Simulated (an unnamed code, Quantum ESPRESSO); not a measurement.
# honeycomb InP, 1 layer: response to a perpendicular field, part 2 of 7

Aim: how honeycomb InP, 1 layer screens a field along its normal, and what the field does to its bands.

Quantum ESPRESSO 7.5; plane-wave DFT, RPBE, GBRV ultrasoft pseudopotentials made under PBE; geometry and cross-check by the unnamed code with PAW datasets.

So far: Starting point; Geometry from the unnamed code.

## 3. Self-consistent run: no field

The zero-field run is the reference. tefield and dipfield are on already, so that all runs share k-points and boundary.

Level of this step: plane-wave DFT, RPBE, GBRV ultrasoft pseudopotentials made under PBE (Quantum ESPRESSO 7.5). input_dft overrides the functional of the files.

f0.in

```
&control
  prefix = 'f0'
  outdir = './out'
  pseudo_dir = './pseudo'
  calculation = 'scf'
  tprnfor = .true.
  tefield = .true.
  dipfield = .true.
/
&system
  ibrav = 0
  nat = 2
  ntyp = 2
  ecutwfc = 40
  ecutrho = 200
  input_dft = 'rpbe'
  occupations = 'smearing'
  smearing = 'fd'
  degauss = 0.004
  edir = 3
  emaxpos = 0.97
  eopreg = 0.04
  eamp = 0.0
/
&electrons
  conv_thr = 1e-09
  mixing_beta = 0.4
  electron_maxstep = 120
  mixing_mode = 'plain'
/
ATOMIC_SPECIES
  P   30.9738  p_pbe_v1.5.uspp.F.UPF
  In  114.8180  in_pbe_v1.4.uspp.F.UPF
CELL_PARAMETERS angstrom
  4.22032262281796 0.00000000000000 -0.00000000000000
  -2.11016131140898 3.65490660352653 -0.00000000000000
  -0.00000000000000 -0.00000000000000 17.50000000000000
ATOMIC_POSITIONS crystal
  P   0.666666666667 0.333333333333 0.485775125302
  In  0.333333333333 0.666666666667 0.514224874698
K_POINTS automatic
  6 6 1 0 0 0
```

Started as:

```console
$ OMP_NUM_THREADS=1 mpirun -n 2 pw.x -nk 2 -in f0.in > f0.out
```

Log:

```text
Program PWSCF v.7.5 starts
[citation notice left out]

     Parallel version (MPI & OpenMP), running on       2 processor cores
     Number of MPI processes:                 2
     Threads/MPI process:                     1

     MPI processes distributed on     1 nodes
[...]
Current dimensions of program PWSCF are:
     Max number of different atomic species (ntypx) = 10
     Max number of k-points (npk) =  40000
     Max angular momentum in pseudopotentials (lmaxx) =  4
     Presently no symmetry can be used with electric field

     IMPORTANT: XC functional enforced from input :
     Exchange-correlation= RPBE
                           (   1   4  44   4   0   0   0)
     Any further DFT definition will be discarded
     Please, verify this is what you really want

     K-points division:     npool     =       2
     Subspace diagonalization in iterative solution of the eigenvalue problem:
     a serial algorithm will be used

     G-vector sticks info
     --------------------
     sticks:   dense  smooth     PW     G-vecs:    dense   smooth      PW
     Sum         871     703    223                86843    62119   11025

     Using Slab Decomposition

     bravais-lattice index     =            0
     lattice parameter (alat)  =       7.9753  a.u.
     unit-cell volume          =    1821.6150 (a.u.)^3
     number of atoms/cell      =            2
     number of atomic types    =            2
     number of electrons       =        18.00
     number of Kohn-Sham states=           13
     kinetic-energy cutoff     =      40.0000  Ry
     charge density cutoff     =     200.0000  Ry
     scf convergence threshold =      1.0E-09
     mixing beta               =       0.4000
     number of iterations used =            8  plain     mixing
     Exchange-correlation= RPBE
                           (   1   4  44   4   0   0   0)

     celldm(1)=   7.975254  celldm(2)=   0.000000  celldm(3)=   0.000000
     celldm(4)=   0.000000  celldm(5)=   0.000000  celldm(6)=   0.000000

     crystal axes: (cart. coord. in units of alat)
               a(1) = (   1.000000   0.000000  -0.000000 )
               a(2) = (  -0.500000   0.866025  -0.000000 )
               a(3) = (  -0.000000  -0.000000   4.146602 )

     reciprocal axes: (cart. coord. in units 2 pi/alat)
               b(1) = (  1.000000  0.577350  0.000000 )
               b(2) = (  0.000000  1.154701  0.000000 )
               b(3) = (  0.000000  0.000000  0.241161 )

     PseudoPot. # 1 for P  read from file:
     ./pseudo/p_pbe_v1.5.uspp.F.UPF
     Pseudo is Ultrasoft + core correction, Zval =  5.0
     Generated by new atomic code, or converted to UPF format
     Using radial grid of  903 points,  6 beta functions with:
                l(1) =   0
                l(2) =   0
                l(3) =   1
                l(4) =   1
                l(5) =   2
                l(6) =   2
     Q(r) pseudized with  8 coefficients,  rinner =    1.300   1.300   1.300
                                                       1.300   1.300

     PseudoPot. # 2 for In read from file:
     ./pseudo/in_pbe_v1.4.uspp.F.UPF
     Pseudo is Ultrasoft + core correction, Zval = 13.0
     Generated by new atomic code, or converted to UPF format
     Using radial grid of  889 points,  6 beta functions with:
                l(1) =   0
                l(2) =   0
                l(3) =   1
                l(4) =   1
                l(5) =   2
                l(6) =   2
     Q(r) pseudized with  6 coefficients,  rinner =    1.400   1.400   1.400
                                                       1.400   1.400

     atomic species   valence    mass     pseudopotential
     P                 5.00    30.97380     P ( 1.00)
     In               13.00   114.81800     In( 1.00)

     No symmetry found

   Cartesian axes

     site n.     atom                  positions (alat units)
         1        P      tau(   1) = (   0.5000000   0.2886751   2.0143163  )
         2        In     tau(   2) = (  -0.0000000   0.5773503   2.1322861  )

     number of k points=    20  Fermi-Dirac smearing, width (Ry)=  0.0040
                       cart. coord. in units 2pi/alat
        k(    1) = (   0.0000000   0.0000000   0.0000000), wk =   0.0555556
        k(    2) = (   0.0000000   0.1924501   0.0000000), wk =   0.1111111
        k(    3) = (   0.0000000   0.3849002   0.0000000), wk =   0.1111111
        k(    4) = (   0.0000000  -0.5773503   0.0000000), wk =   0.0555556
        k(    5) = (   0.1666667   0.0962250   0.0000000), wk =   0.1111111
        k(    6) = (   0.1666667   0.2886751   0.0000000), wk =   0.1111111
        k(    7) = (   0.1666667   0.4811252   0.0000000), wk =   0.1111111
        k(    8) = (   0.1666667  -0.4811252   0.0000000), wk =   0.1111111
        k(    9) = (   0.1666667  -0.2886751   0.0000000), wk =   0.1111111
        k(   10) = (   0.1666667  -0.0962250   0.0000000), wk =   0.1111111
[...]
k(   20) = (  -0.5000000  -0.8660254   0.0000000), wk =   0.0555556

     Dense  grid:    86843 G-vectors     FFT dimensions: (  36,  36, 150)

     Smooth grid:    62119 G-vectors     FFT dimensions: (  36,  36, 135)

     Initial potential from superposition of free atoms

     starting charge      16.4998, renormalised to      18.0000

     negative rho (up, down):  3.808E-04 0.000E+00

     Adding external electric field

     Computed dipole along edir(3) :
        Dipole                0.4275 Ry au,          1.0867 Debye
        Dipole field          0.0029 Ry au,

        Potential amp.       -0.1873 Ry
        Total length         31.7474 bohr

     Starting wfcs are   13 randomized atomic wfcs

     Self-consistent Calculation

     iteration #  1     ecut=    40.00 Ry     beta= 0.40
     Davidson diagonalization with overlap
     ethr =  1.00E-02,  avg # of iterations =  8.5

     negative rho (up, down):  1.941E-04 0.000E+00

     Adding external electric field

     Computed dipole along edir(3) :
        Dipole                0.3513 Ry au,          0.8928 Debye
        Dipole field          0.0024 Ry au,

        Potential amp.       -0.1539 Ry
        Total length         31.7474 bohr

     total energy              =    -148.44101844 Ry
     estimated scf accuracy    <       2.50933149 Ry

     iteration #  2     ecut=    40.00 Ry     beta= 0.40
[...]
negative rho (up, down):  1.729E-04 0.000E+00

[...]
Dipole               -0.0025 Ry au,         -0.0064 Debye
[...]
total energy              =    -149.04911183 Ry
     estimated scf accuracy    <       0.07172879 Ry

     iteration #  3     ecut=    40.00 Ry     beta= 0.40
[...]
negative rho (up, down):  1.993E-04 0.000E+00

[...]
Dipole                0.1914 Ry au,          0.4864 Debye
[...]
total energy              =    -149.06156490 Ry
     estimated scf accuracy    <       0.02949982 Ry

     iteration #  4     ecut=    40.00 Ry     beta= 0.40
[...]
negative rho (up, down):  2.231E-04 0.000E+00

[...]
Dipole                0.1788 Ry au,          0.4544 Debye
[...]
total energy              =    -149.06489310 Ry
     estimated scf accuracy    <       0.00464689 Ry

     iteration #  5     ecut=    40.00 Ry     beta= 0.40
[...]
negative rho (up, down):  2.396E-04 0.000E+00

[...]
Dipole                0.1663 Ry au,          0.4226 Debye
[...]
total energy              =    -149.06516336 Ry
     estimated scf accuracy    <       0.00029217 Ry

     iteration #  6     ecut=    40.00 Ry     beta= 0.40
[...]
negative rho (up, down):  2.235E-04 0.000E+00

[...]
Dipole                0.1700 Ry au,          0.4322 Debye
[...]
total energy              =    -149.06523704 Ry
     estimated scf accuracy    <       0.00002140 Ry

     iteration #  7     ecut=    40.00 Ry     beta= 0.40
[...]
negative rho (up, down):  2.176E-04 0.000E+00

[...]
Dipole                0.1713 Ry au,          0.4354 Debye
[...]
total energy              =    -149.06524718 Ry
     estimated scf accuracy    <       0.00000254 Ry

     iteration #  8     ecut=    40.00 Ry     beta= 0.40
[...]
negative rho (up, down):  2.151E-04 0.000E+00

[...]
Dipole                0.1706 Ry au,          0.4337 Debye
[...]
total energy              =    -149.06524767 Ry
     estimated scf accuracy    <       0.00000054 Ry

     iteration #  9     ecut=    40.00 Ry     beta= 0.40
[...]
negative rho (up, down):  2.144E-04 0.000E+00

[...]
Dipole                0.1706 Ry au,          0.4337 Debye
[...]
total energy              =    -149.06524782 Ry
     estimated scf accuracy    <       0.00000005 Ry

     iteration # 10     ecut=    40.00 Ry     beta= 0.40
[...]
negative rho (up, down):  2.144E-04 0.000E+00

[...]
Dipole                0.1707 Ry au,          0.4340 Debye
[...]
total energy              =    -149.06524783 Ry
     estimated scf accuracy    <       0.00000001 Ry

     iteration # 11     ecut=    40.00 Ry     beta= 0.40
[...]
negative rho (up, down):  2.147E-04 0.000E+00

[...]
Dipole                0.1707 Ry au,          0.4339 Debye
[...]
End of self-consistent calculation

          k = 0.0000 0.0000 0.0000 (  7687 PWs)   bands (ev):

   -16.9980 -16.8599 -16.8599 -16.7690 -16.7690 -12.9005  -4.7851  -3.0532
    -3.0532  -1.7240   0.5925   1.9331   2.1790

          k = 0.0000 0.1925 0.0000 (  7744 PWs)   bands (ev):

   -16.9888 -16.8678 -16.8489 -16.7741 -16.7625 -12.6711  -5.2105  -4.1217
    -3.4540  -0.5701   0.8081   1.9216   2.2471

          k = 0.0000 0.3849 0.0000 (  7796 PWs)   bands (ev):

   -16.9839 -16.8715 -16.8338 -16.7833 -16.7420 -12.0733  -7.0250  -4.0774
    -3.6662  -0.4761   0.4285   2.3412   3.1673

          k = 0.0000-0.5774 0.0000 (  7782 PWs)   bands (ev):

   -16.9883 -16.8675 -16.8294 -16.7867 -16.7282 -11.6356  -7.9481  -4.3366
    -3.2064  -0.8025   0.0362   3.1781   3.8177

          k = 0.1667 0.0962 0.0000 (  7744 PWs)   bands (ev):

   -16.9888 -16.8678 -16.8489 -16.7741 -16.7625 -12.6711  -5.2105  -4.1217
    -3.4540  -0.5701   0.8081   1.9215   2.2469

          k = 0.1667 0.2887 0.0000 (  7806 PWs)   bands (ev):

   -16.9787 -16.8757 -16.8372 -16.7800 -16.7503 -12.2496  -6.4624  -4.2918
    -3.8111  -0.0547   1.2688   1.8670   2.4957

[...]
the Fermi energy is    -2.2750 ev

!    total energy              =    -149.06524784 Ry
     estimated scf accuracy    <          3.7E-10 Ry
     smearing contrib. (-TS)   =      -0.00000021 Ry
     internal energy E=F+TS    =    -149.06524763 Ry

     The total energy is F=E-TS. E is the sum of the following terms:
     one-electron contribution =    -370.35002949 Ry
     hartree contribution      =     191.13071989 Ry
     xc contribution           =     -43.74226886 Ry
     ewald contribution        =      73.89612977 Ry
     electric field correction =       0.00020106 Ry

     convergence has been achieved in  11 iterations

     negative rho (up, down):  2.147E-04 0.000E+00

     Forces acting on atoms (cartesian axes, Ry/au):

     atom    1 type  1   force =     0.00000028    0.00000035   -0.00139157
     atom    2 type  2   force =    -0.00000028   -0.00000035    0.00139157

     Total force =     0.001968     Total SCF correction =     0.000029

[...]
=------------------------------------------------------------------------------=
   JOB DONE.
=------------------------------------------------------------------------------=
[...]
[key lines of the parts left out:]
Dipole field          0.0012 Ry au,
```

Numbers from this step:

```
free energy                          : -2028.1360 eV
Fermi energy                         : -2.275 eV
dipole along the normal              : 0.09034 e·Å
valence top, on the run's zero       : -2.867 eV
conduction bottom, on the run's zero : -1.724 eV
gap by band count                    : 1.143 eV
```

The run needed 11 iterations to bring the estimated error under 1e-09 Ry; the largest force on any atom, held or free, is 0.04 eV/Å.

## 4. Potential by pp.x

The vacuum level is read from the electrostatic potential (plot_num = 11), averaged over planes.

f0.pot.in

```
&inputpp
  prefix = 'f0'
  outdir = './out'
  filplot = 'f0.pot.dat'
  plot_num = 11
/
```

Started as:

```console
$ OMP_NUM_THREADS=1 mpirun -n 2 pp.x -in f0.pot.in > f0.pot.out
```

This step gave:

| Property | Result |
| --- | --- |
| slope of the potential above | 1.12e-4 eV/Å |
| upper vacuum line continued to the top atoms, over the valence top | 4.514 eV |
| slope of the potential below | -4.07e-5 eV/Å |
| lower vacuum line continued to the bottom atoms, over the valence top | 5.574 eV |
| vacuum level at the upper face over the valence top of the mesh | 4.515 eV |
| vacuum level at the lower face over the valence top of the mesh | 5.575 eV |

The vacuum is flat to 0.1 meV/Å, so its level is well defined. Inside the slab the curve depends on the local part of the pseudopotentials; only the vacuum level has a meaning of its own.

(Continued in part 3 of 7.)

[Logs are printed without paths, hosts, clocks, repeated set-up lines and the standing remarks that a program may print on its own settings, such as how far it seeks lower states.]

[Hosts, paths, dates, database ids (printed as entryN), source tags and the programs' standing remarks are cut or masked in the printed files.]

[Maps of the electrostatic potential energy from the unnamed code leave out the sawtooth potential of an applied field or a dipole correction, so their vacuum need not be flat; planar profiles and work functions include it.]
